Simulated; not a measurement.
# Static equation of state of random alloy of the zinc-blende GaAs-InAs line, x = 0.625 (64 atoms)

The cell holds 64 atoms: 20 In, 32 As and 12 Ga. Its edges and angles: a = 12.194 Å, b = 12.245 Å, c = 12.187 Å, α = 89.5°, β = 89.3°, γ = 90.5°. It derives from GaAs and InAs. The starting structure: Zinc-blende GaAs-InAs: 64 atoms, 20 of 32 Ga sites given to In at random, cell and internal coordinates interpolated linearly between the end members (Vegard's rule); not relaxed, displaced by a Gaussian of 0.02 Å. Lattice constants are starting values near those of PBE.

Calculated with an electronic-structure code: Kohn-Sham DFT, revPBE, PAW (set soft_2), plane waves; cutoff 420 eV, Γ point, gaussian smearing of 0.025 eV. Cell and atoms were relaxed first, to V0 = 28.429 Å³ an atom at a residual P0 = -0.013 GPa. The cell was then scaled evenly, and the atoms were relaxed at each volume.

```
volume (Å³/atom)  pressure (GPa)
          25.586           6.129
          26.723               ?
          27.576           1.542
          29.282          -1.323
          30.135          -2.404
```

Task: Fit the third-order Birch–Murnaghan equation to the rows given and interpolate to the withheld row.

**Working.**

Take the Eulerian strain f = ½[(V0/V)^(2/3) − 1] and the normalised pressure F = (P − P0) / [3f(1 + 2f)^(5/2)]. The third-order Birch–Murnaghan equation is then the line F = B0 + (3/2)B0(B′ − 4) f, so u = f and v = F.

| u = f | v = F (GPa) |
| --- | --- |
| 0.0363830 | 47.2136 |
| 0.0102569 | 48.0580 |
| -0.00975648 | 47.0002 |
| -0.0190507 | 46.1027 |

With n = 4: mean u = 0.00445818, mean v = 47.0936, Σ(u − ū)² = 0.0018075, Σ(u − ū)(v − v̄) = 0.034046. Slope b = 0.034046 / 0.0018075 = 18.836; intercept a = v̄ − b ū = 47.010.

So B0 = a = 47.0 GPa and B′ = 4 + 2b/(3a) = 4.27. At the withheld volume f = 0.02106, F = a + b f = 47.41 GPa, and P = P0 + 3f(1 + 2f)^(5/2) F.

Prediction at 26.723: 3.307 GPa. The run gave 3.352 GPa, so the fit is low by 0.046 GPa (1.4 % of the value).

B′ = 4.3 lies in the range of 3 to 6 that is common for dense crystals. Among the rows given, the largest miss of the fit is at 25.586, by 0.063 GPa (0.73 % of the range of the table).

Limits: Static cells at zero temperature; the cell shape is held. The program notes that the SCF threshold of these relaxations is loose for the stress. Only the Γ point is sampled, in a cell whose shortest periodic width is 12 Å.

Measured cost of this study's runs, whether or not they are used above (revPBE, In5Ga3As8, 64 atoms, k-mesh 1×1×1, cutoff 420 eV), all on 4 threads of Arm Neoverse V2, shared host:

| run | runs | wall time |
| --- | --- | --- |
| SCF and DOS | 1 | 39 s |
| relaxation of atoms | 5 | 47 to 91 s each |

[Logs are printed without paths, hosts, clocks, repeated set-up lines and the standing remarks that a program may print on its own settings, such as how far it seeks lower states.]

[Hosts, paths, dates, database ids (printed as entryN), source tags and the programs' standing remarks are cut or masked in the printed files.]
